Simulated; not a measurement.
# Phonon-limited resistivity of MnS (Fm-3m)

Wanted: the electron–phonon coupling λ, α²F(ω) and the phonon-limited resistivity of MnS (Fm-3m), on meshes from cheap to dear.

Main program and level: unnamed code; DFT PBE, scalar-relativistic, plane waves, PAW; PAW set soft_1.

Report form: the programs' logs are mostly left out.

## (1) Set-up

The structure is cubic, space group Fm-3m (No. 225). The conventional cell has a = 5.209 Å, b = 5.209 Å, c = 5.209 Å, α = 90.00°, β = 90.00°, γ = 90.00°. Nearest to Mn lie 6 S at 2.60 Å. Nearest to S lie 6 Mn at 2.60 Å. Farther neighbours and most contacts between anions are not listed.

## (2) Relaxation

Lattice constant and positions set the bands and the force constants, so the cell is relaxed first.

The input, input.yaml:

```yaml
crystal:
  lattice:
    - [0.0, 2.6045, 2.6045]
    - [2.6045, 0.0, 2.6045]
    - [2.6045, 2.6045, 0.0]
  atoms:
    - { symbol: Mn, position: [0.0, 0.0, 0.0], spin: 4.6 }
    - { symbol: S, position: [0.5, 0.5, 0.5], spin: 0.15 }
kpoints:
  mp_grid: { grid: [10, 10, 10] }
hamiltonian:
  xc: pbe
  pseudopotentials: { kind: paw, paw: { folder: soft_1 } }
scf:
  occupations: { method: gaussian, width: 0.1 }
output:
  forces: true
  stress: true
  eigenvalues: true
  populations: true
magnetization:
  spin_polarized: true
relax:
  adjacent_minimum: "off"
  f_tol: 0.005
  max_steps: 80
  cell: { stress_tol: 0.05 }
```

Command:

```sh
$ dft run input.yaml --threads 4 --pin off --max-ram 12288MiB --backend cpu --events-out ev --progress --plain --runs-dir out
```

The job ended after 3.9 s (4 threads of Intel Xeon Platinum 8488C (Sapphire Rapids), shared host; peak memory 0.4 GiB).

Relaxation path:

```
step  energy less that of the first step (eV)  largest force component (eV/Å)  pressure (GPa)  volume (Å³)
   1                                   0.0000                          0.0000           -2.62        35.33
   2                                  -0.0127                          0.0000           -1.17        34.31
   3                                  -0.0159                          0.0000            0.02        33.53
  4*                                  -0.0148                          0.0000            0.04        33.53
```

Relaxation steps marked * repeat the geometry before them on a plane-wave basis chosen anew for their cell, so energy and pressure can jump there.

Forces are held to the 48 operations that the run works with; a distortion that breaks them can't arise in this run.

```
conventional cell, symmetrised  before  after  change
                         a (Å)   5.209  5.119  -1.7 %
                         b (Å)   5.209  5.119  -1.7 %
                         c (Å)   5.209  5.119  -1.7 %
              volume (Å³/atom)   17.67  16.77  -5.1 %
```

Final coordinates:

```xyz
2
Lattice="0.0000 2.5594 2.5594 2.5594 0.0000 2.5594 2.5594 2.5594 0.0000" Properties=species:S:1:pos:R:3 pbc="T T T"
Mn    0.0000    0.0000    0.0000
S     2.5594    2.5594    2.5594
```

Numbers from this step:

- magnetization: 4.587 μB
- absolute magnetization: 4.587 μB
- site moments: 4.090, 0.1423 μB
- pressure: 0.03664 GPa
- volume per atom: 16.77 Å³/atom
- metallic on mesh: yes
- gap on the k-mesh: 0 eV

The largest force is now zero by symmetry and the largest stress component 0.037 GPa, small enough for phonons.

## (3) Lattice stability: q 2×2×2, k 6×6×6

Couplings are defined for a stable lattice alone, so phonons come first.

The input, input.yaml:

```yaml
crystal:
  lattice:
    - [0.0, 2.5594052765, 2.5594052765]
    - [2.5594052765, 0.0, 2.5594052765]
    - [2.5594052765, 2.5594052765, 0.0]
  atoms:
    - { symbol: Mn, position: [0.0, 0.0, 0.0], spin: 4.5 }
    - { symbol: S, position: [0.5, 0.5, 0.5], spin: 0.16 }
kpoints:
  mp_grid: { grid: [6, 6, 6] }
hamiltonian:
  xc: pbe
  pseudopotentials: { kind: paw, paw: { folder: soft_1 } }
scf:
  occupations: { method: gaussian, width: 0.15 }
output:
  eigenvalues: true
  populations: true
magnetization:
  spin_polarized: true
phonons:
  method: dfpt
  qmesh: [2, 2, 2]
  temperatures: { t_max: 1000, t_step: 50 }
  qpath:
    path:
      - [[0.0, 0.0, 0.0], [0.5, 0.0, 0.5], [0.625, 0.25, 0.625]]
      - [[0.375, 0.375, 0.75], [0.0, 0.0, 0.0], [0.5, 0.5, 0.5], [0.5, 0.25, 0.75], [0.5, 0.0, 0.5]]
    npoints: 10
```

Elapsed: 9.3 s, on 4 threads; peak memory 0.73 GiB; 31 s of CPU time.

This step gave:

| Property | Result |
| --- | --- |
| magnetization | 4.532 μB |
| absolute magnetization | 4.532 μB |
| site moments | 4.062, 0.1232 μB |
| zero point energy | 0.06399 eV/cell |
| share of imaginary modes in the plain interpolation between solved wavevectors | 0 |
| highest frequency, solved or plainly interpolated | 273.4 cm⁻¹ |
| Debye temperature (second moment) | 339 K |

Solved on the 2×2×2 mesh alone; all other wavevectors are interpolated. The phonon branches at the labelled points (cm⁻¹):

```csv
point,branch 1,branch 2,branch 3,branch 4,branch 5,branch 6
Γ,0,0,0,215,215,215
halfway,75,75,141,217,224,224
X,92,92,118,241,241,273
halfway,95,108,120,234,243,270
U,104,121,138,216,246,260
jump to K,104,121,138,216,246,260
halfway,86,99,157,178,226,236
Γ,0,0,0,215,215,215
halfway,76,76,142,197,197,242
L,133,133,160,160,200,267
halfway,119,121,165,189,221,262
W,116,116,142,215,253,253
halfway,101,116,120,230,244,266
X,92,92,118,241,241,273
```

Lowest modes at the softest wavevector of the mesh. Modes at q = (0.000, 0.500, 0.500), with each element's share of the kinetic energy:

```
mode  frequency (cm⁻¹)  Mn %  S %
   1              91.9    81   19
   2              91.9    81   19
   3             118.3    93    7
   4             241.1    19   81
   5             241.1    19   81
   6             273.4     7   93
```

Displacements in mode 1 (91.9 cm⁻¹), the largest set to 1, in the home cell:
```
Mn1  0.00 -0.08  1.00
S2   0.00  0.05 -0.62
```

Displacements in mode 6 (273.4 cm⁻¹), the largest set to 1, in the home cell:
```
Mn1  0.22  0.00  0.00
S2  -1.00  0.00  0.00
```

Among the solved wavevectors the lowest mode, translations apart, is 91.9 cm⁻¹, so these are real on this k mesh.

## (4) Resistivity: q 2×2×2, k 6×6×6, scattering 8×8×8

The cheapest meshes give a first estimate and the cost of a run.

Changes to input.yaml since step 3:

```diff
@@ -29 +29,5 @@
     npoints: 10
+  electrical_resistivity:
+    mesh: [8, 8, 8]
+    temperatures: [20.0, 50.0, 77.0, 100.0, 150.0, 200.0, 300.0, 400.0, 600.0, 800.0]
+  electron_occupations: "off"
```

Run time: 19 s. Hardware: 4 threads; peak memory 0.74 GiB; 64 s of CPU time.

Numbers from this step:

```
resistivity at 300 K                            : 21.68 μΩ cm
resistivity times mean free path                : 12.61, 12.61, 12.61 × 10⁻¹⁶ Ω m² (xx, yy, zz)
coupling λ by branch                            : 0.058, 0.0696, 0.0965, 0.0608, 0.0339, 0.0425 (branches by rank of frequency)
coupling constant λ, spin up                    : 0.3934
coupling constant λ, spin down                  : 0.3293
log mean phonon energy ħω_log, spin up          : 17.79 meV
log mean phonon energy ħω_log, spin down        : 18.63 meV
density of states at the Fermi level, spin up   : 0.4639 states/eV a spin and cell
density of states at the Fermi level, spin down : 0.4705 states/eV a spin and cell
transport coupling constant λ_tr, spin up       : 0.4566, 0.4566, 0.4566 (xx, yy, zz)
transport coupling constant λ_tr, spin down     : 0.4092, 0.4092, 0.4092 (xx, yy, zz)
Drude plasma energy, spin up                    : 3.775, 3.775, 3.775 eV (xx, yy, zz)
Drude plasma energy, spin down                  : 2.905, 2.905, 2.905 eV (xx, yy, zz)
```

Phonon-limited, linearised Boltzmann equation on a 8x8x8 mesh. Resistivity, along x against temperature:

```
temperature (K)  resistivity, along x (μΩ cm)
             20                        0.0121
             50                         0.709
             77                          2.45
            100                          4.40
            150                          8.94
            200                          13.3
            300                          21.7
            400                          29.8
            600                          45.8
            800                          61.8
```

By its own test the run is not converged in the mesh. λ = 0.361 and 21.7 μΩ cm at 300 K. The run's own test puts 26 % between its two finest meshes on the component of the resistivity at 300 K that moves most, so it is not converged. By the run's own test λ of one spin channel moves by 43 % between its two finest scattering meshes.

## (5) Coupling and resistivity: q 2×2×2, k 8×8×8, scattering 12×12×12

The next rung changes the k mesh of the density and its response; the scattering mesh, which samples the Fermi surface.

Changes to input.yaml since step 4:

```diff
@@ -9,3 +9,3 @@
 kpoints:
-  mp_grid: { grid: [6, 6, 6] }
+  mp_grid: { grid: [8, 8, 8] }
 hamiltonian:
@@ -30,4 +30,3 @@
   electrical_resistivity:
-    mesh: [8, 8, 8]
+    mesh: [12, 12, 12]
     temperatures: [20.0, 50.0, 77.0, 100.0, 150.0, 200.0, 300.0, 400.0, 600.0, 800.0]
-  electron_occupations: "off"
```

Wall time 36 s (4 threads); peak memory 0.77 GiB; 2.1 min of CPU time.

This step gave:

```
magnetization                                     : 4.603 μB
absolute magnetization                            : 4.603 μB
site moments                                      : 4.102, 0.1409 μB
zero point energy                                 : 0.06455 eV/cell
highest frequency, solved or plainly interpolated : 273.6 cm⁻¹
Debye temperature (second moment)                 : 341 K
resistivity at 300 K                              : 21.28 μΩ cm
resistivity times mean free path                  : 11.75, 11.75, 11.75 × 10⁻¹⁶ Ω m² (xx, yy, zz)
coupling λ by branch                              : 0.065, 0.0779, 0.0957, 0.0617, 0.0381, 0.0441 (branches by rank of frequency)
coupling constant λ, spin up                      : 0.4313
coupling constant λ, spin down                    : 0.3283
log mean phonon energy ħω_log, spin up            : 17.53 meV
log mean phonon energy ħω_log, spin down          : 18.92 meV
density of states at the Fermi level, spin up     : 0.5199 states/eV a spin and cell
density of states at the Fermi level, spin down   : 0.4684 states/eV a spin and cell
transport coupling constant λ_tr, spin up         : 0.4857, 0.4857, 0.4857 (xx, yy, zz)
```

One curve a spin channel. Eliashberg function α²F against phonon energy:

```csv
phonon energy (meV),α²F up,α²F tr up,α²F down,α²F tr down
1,0,0,0,0
2,2.0e-4,1.0e-4,4.5e-6,0
3,0.00103,2.8e-4,2.8e-4,0
4,0.00390,0.00148,9.6e-4,1.6e-4
5,0.00606,0.00336,0.00171,3.4e-4
6,0.00982,0.00744,0.00288,9.3e-4
7,0.0165,0.0151,0.00552,0.00206
8,0.0229,0.0234,0.00871,0.00401
9,0.0323,0.0358,0.0136,0.00813
10,0.0424,0.0476,0.0213,0.0159
11,0.0634,0.0672,0.0348,0.0313
12,0.207,0.166,0.0677,0.0599
13,0.229,0.212,0.0911,0.0873
14,0.433,0.363,0.185,0.200
15,0.237,0.249,0.198,0.283
16,0.0748,0.0734,0.0968,0.111
17,0.0637,0.0593,0.120,0.142
18,0.0821,0.0830,0.241,0.365
19,0.0702,0.0825,0.243,0.380
20,0.0717,0.0956,0.218,0.352
21,0.111,0.181,0.208,0.346
22,0.0251,0.0434,0.0305,0.0498
23,0.111,0.178,0.158,0.248
24,0.161,0.251,0.111,0.135
25,0.216,0.322,0.152,0.185
26,0.236,0.324,0.154,0.180
27,0.255,0.328,0.127,0.133
28,0.289,0.364,0.149,0.144
29,0.261,0.338,0.160,0.156
30,0.308,0.433,0.198,0.193
31,0.160,0.234,0.101,0.122
32,0.249,0.338,0.151,0.177
33,0.0810,0.105,0.0664,0.0873
```

By its own test the run is not converged in the mesh. λ = 0.382 and 21.3 μΩ cm at 300 K, against 0.361 and 21.7 in the run with q 2×2×2, k 6×6×6, scattering 8×8×8 (+5.9 % and -1.8 %). The run's own test puts 8 % between its two finest meshes on the component of the resistivity at 300 K that moves most, more than that change. By the run's own test λ of one spin channel moves by 24 % between its two finest scattering meshes.

## (6) Electron–phonon run: cutoff 700 eV

The cutoff alone departs from the run on q 2×2×2, k 6×6×6, scattering 8×8×8.

Changes to input.yaml since step 5:

```diff
@@ -9,3 +9,3 @@
 kpoints:
-  mp_grid: { grid: [8, 8, 8] }
+  mp_grid: { grid: [6, 6, 6] }
 hamiltonian:
@@ -18,2 +18,4 @@
   populations: true
+basis:
+  ecutwfc: 700.0
 magnetization:
@@ -30,3 +32,4 @@
   electrical_resistivity:
-    mesh: [12, 12, 12]
+    mesh: [8, 8, 8]
     temperatures: [20.0, 50.0, 77.0, 100.0, 150.0, 200.0, 300.0, 400.0, 600.0, 800.0]
+  electron_occupations: "off"
```

A higher cutoff as a rule lowers the total energy; the question is whether the property still moves.

It took 28 s on 4 threads; peak memory 0.92 GiB.

Numbers from this step:

- magnetization: 4.532 μB
- absolute magnetization: 4.533 μB
- site moments: 4.062, 0.1233 μB
- zero point energy: 0.06391 eV/cell
- highest frequency, solved or plainly interpolated: 273.2 cm⁻¹
- Debye temperature (second moment): 338 K
- resistivity at 300 K: 21.74 μΩ cm
- resistivity times mean free path: 12.62, 12.62, 12.62 × 10⁻¹⁶ Ω m² (xx, yy, zz)
- coupling λ by branch: 0.058, 0.0698, 0.0967, 0.0609, 0.034, 0.0426 (branches by rank of frequency)
- coupling constant λ, spin up: 0.3941
- coupling constant λ, spin down: 0.3303
- log mean phonon energy ħω_log, spin up: 17.77 meV
- log mean phonon energy ħω_log, spin down: 18.6 meV
- density of states at the Fermi level, spin up: 0.4638 states/eV a spin and cell
- density of states at the Fermi level, spin down: 0.4703 states/eV a spin and cell
- transport coupling constant λ_tr, spin up: 0.4575, 0.4575, 0.4575 (xx, yy, zz)

One curve a spin channel. Eliashberg function α²F against phonon energy:

```csv
phonon energy (meV),α²F up,α²F tr up,α²F down,α²F tr down
1,0,0,0,0
2,1.1e-4,1.0e-4,5.7e-6,0
3,6.7e-4,2.8e-4,2.0e-4,8.4e-5
4,0.00197,9.2e-4,7.2e-4,1.6e-4
5,0.00643,0.00332,0.00228,5.8e-4
6,0.0105,0.00701,0.00367,0.00125
7,0.0147,0.0123,0.00547,0.00278
8,0.0208,0.0207,0.00851,0.00553
9,0.0318,0.0346,0.0144,0.0112
10,0.0420,0.0462,0.0239,0.0198
11,0.0607,0.0644,0.0381,0.0344
12,0.159,0.126,0.0673,0.0619
13,0.206,0.187,0.102,0.0972
14,0.258,0.248,0.158,0.173
15,0.336,0.298,0.255,0.331
16,0.0823,0.0714,0.100,0.122
17,0.0774,0.0673,0.154,0.195
18,0.0949,0.102,0.286,0.422
19,0.0720,0.0922,0.246,0.384
20,0.143,0.234,0.304,0.478
21,0.0251,0.0473,0.0209,0.0343
22,0.0497,0.0854,0.0683,0.116
23,0.148,0.241,0.143,0.210
24,0.174,0.268,0.134,0.170
25,0.208,0.304,0.167,0.222
26,0.220,0.292,0.136,0.152
27,0.199,0.246,0.117,0.125
28,0.224,0.271,0.141,0.141
29,0.235,0.308,0.152,0.156
30,0.308,0.417,0.215,0.212
31,0.181,0.283,0.0994,0.123
32,0.306,0.468,0.168,0.199
33,0.0249,0.0198,0.0226,0.0264
```

By its own test the run is not converged in the mesh. λ = 0.362 and 21.7 μΩ cm at 300 K, against 0.361 and 21.7 in the run with q 2×2×2, k 6×6×6, scattering 8×8×8 (+0.2 % and +0.3 %). By the run's own test λ of one spin channel moves by 43 % between its two finest scattering meshes.

## (7) Electron–phonon run: q 3×3×3, k 9×9×9, scattering 16×16×16

The next rung changes the q mesh, which sets the reach of the force constants and couplings; the k mesh of the density and its response; the scattering mesh, which samples the Fermi surface.

input.yaml, the sections that differ from step 6:

```yaml
kpoints:
  mp_grid: { grid: [9, 9, 9] }
phonons:
  method: dfpt
  qmesh: [3, 3, 3]
  temperatures: { t_max: 1000, t_step: 50 }
  qpath:
    path:
      - [[0.0, 0.0, 0.0], [0.5, 0.0, 0.5], [0.625, 0.25, 0.625]]
      - [[0.375, 0.375, 0.75], [0.0, 0.0, 0.0], [0.5, 0.5, 0.5], [0.5, 0.25, 0.75], [0.5, 0.0, 0.5]]
    npoints: 10
  electrical_resistivity:
    mesh: [16, 16, 16]
    temperatures: [20.0, 50.0, 77.0, 100.0, 150.0, 200.0, 300.0, 400.0, 600.0, 800.0]
# crystal, hamiltonian, scf, output, magnetization: as in step 6
# basis: removed
```

Elapsed: 96 s, on 4 threads; peak memory 1.3 GiB; 5.9 min of CPU time.

This step gave:

```
magnetization                                     : 4.571 μB
absolute magnetization                            : 4.571 μB
site moments                                      : 4.082, 0.1361 μB
zero point energy                                 : 0.06345 eV/cell
highest frequency, solved or plainly interpolated : 279.1 cm⁻¹
Debye temperature (second moment)                 : 336 K
resistivity at 300 K                              : 22.01 μΩ cm
resistivity times mean free path                  : 11.99, 11.99, 11.99 × 10⁻¹⁶ Ω m² (xx, yy, zz)
coupling λ by branch                              : 0.0666, 0.0807, 0.102, 0.0612, 0.0361, 0.041 (branches by rank of frequency)
coupling constant λ, spin up                      : 0.416
coupling constant λ, spin down                    : 0.358
log mean phonon energy ħω_log, spin up            : 16.8 meV
log mean phonon energy ħω_log, spin down          : 17.98 meV
density of states at the Fermi level, spin up     : 0.4848 states/eV a spin and cell
density of states at the Fermi level, spin down   : 0.4682 states/eV a spin and cell
transport coupling constant λ_tr, spin up         : 0.4744, 0.4744, 0.4744 (xx, yy, zz)
```

Phonon-limited, linearised Boltzmann equation on a 16x16x16 mesh. The resistivity, along x by temperature:

```
temperature (K)  resistivity, along x (μΩ cm)
             20                        0.0176
             50                         0.791
             77                          2.62
            100                          4.63
            150                          9.21
            200                          13.6
            300                          22.0
            400                          30.2
            600                          46.2
            800                          62.3
```

By its own test the run is not converged in the mesh. λ = 0.388 and 22.0 μΩ cm at 300 K, against 0.382 and 21.3 in the run with q 2×2×2, k 8×8×8, scattering 12×12×12 (+1.3 % and +3.4 %).

(Part 1 of 2 ends here.)

[Logs are printed without paths, hosts, clocks, repeated set-up lines and the standing remarks that a program may print on its own settings, such as how far it seeks lower states.]

[Hosts, paths, dates, database ids (printed as entryN), source tags and the programs' standing remarks are cut or masked in the printed files.]
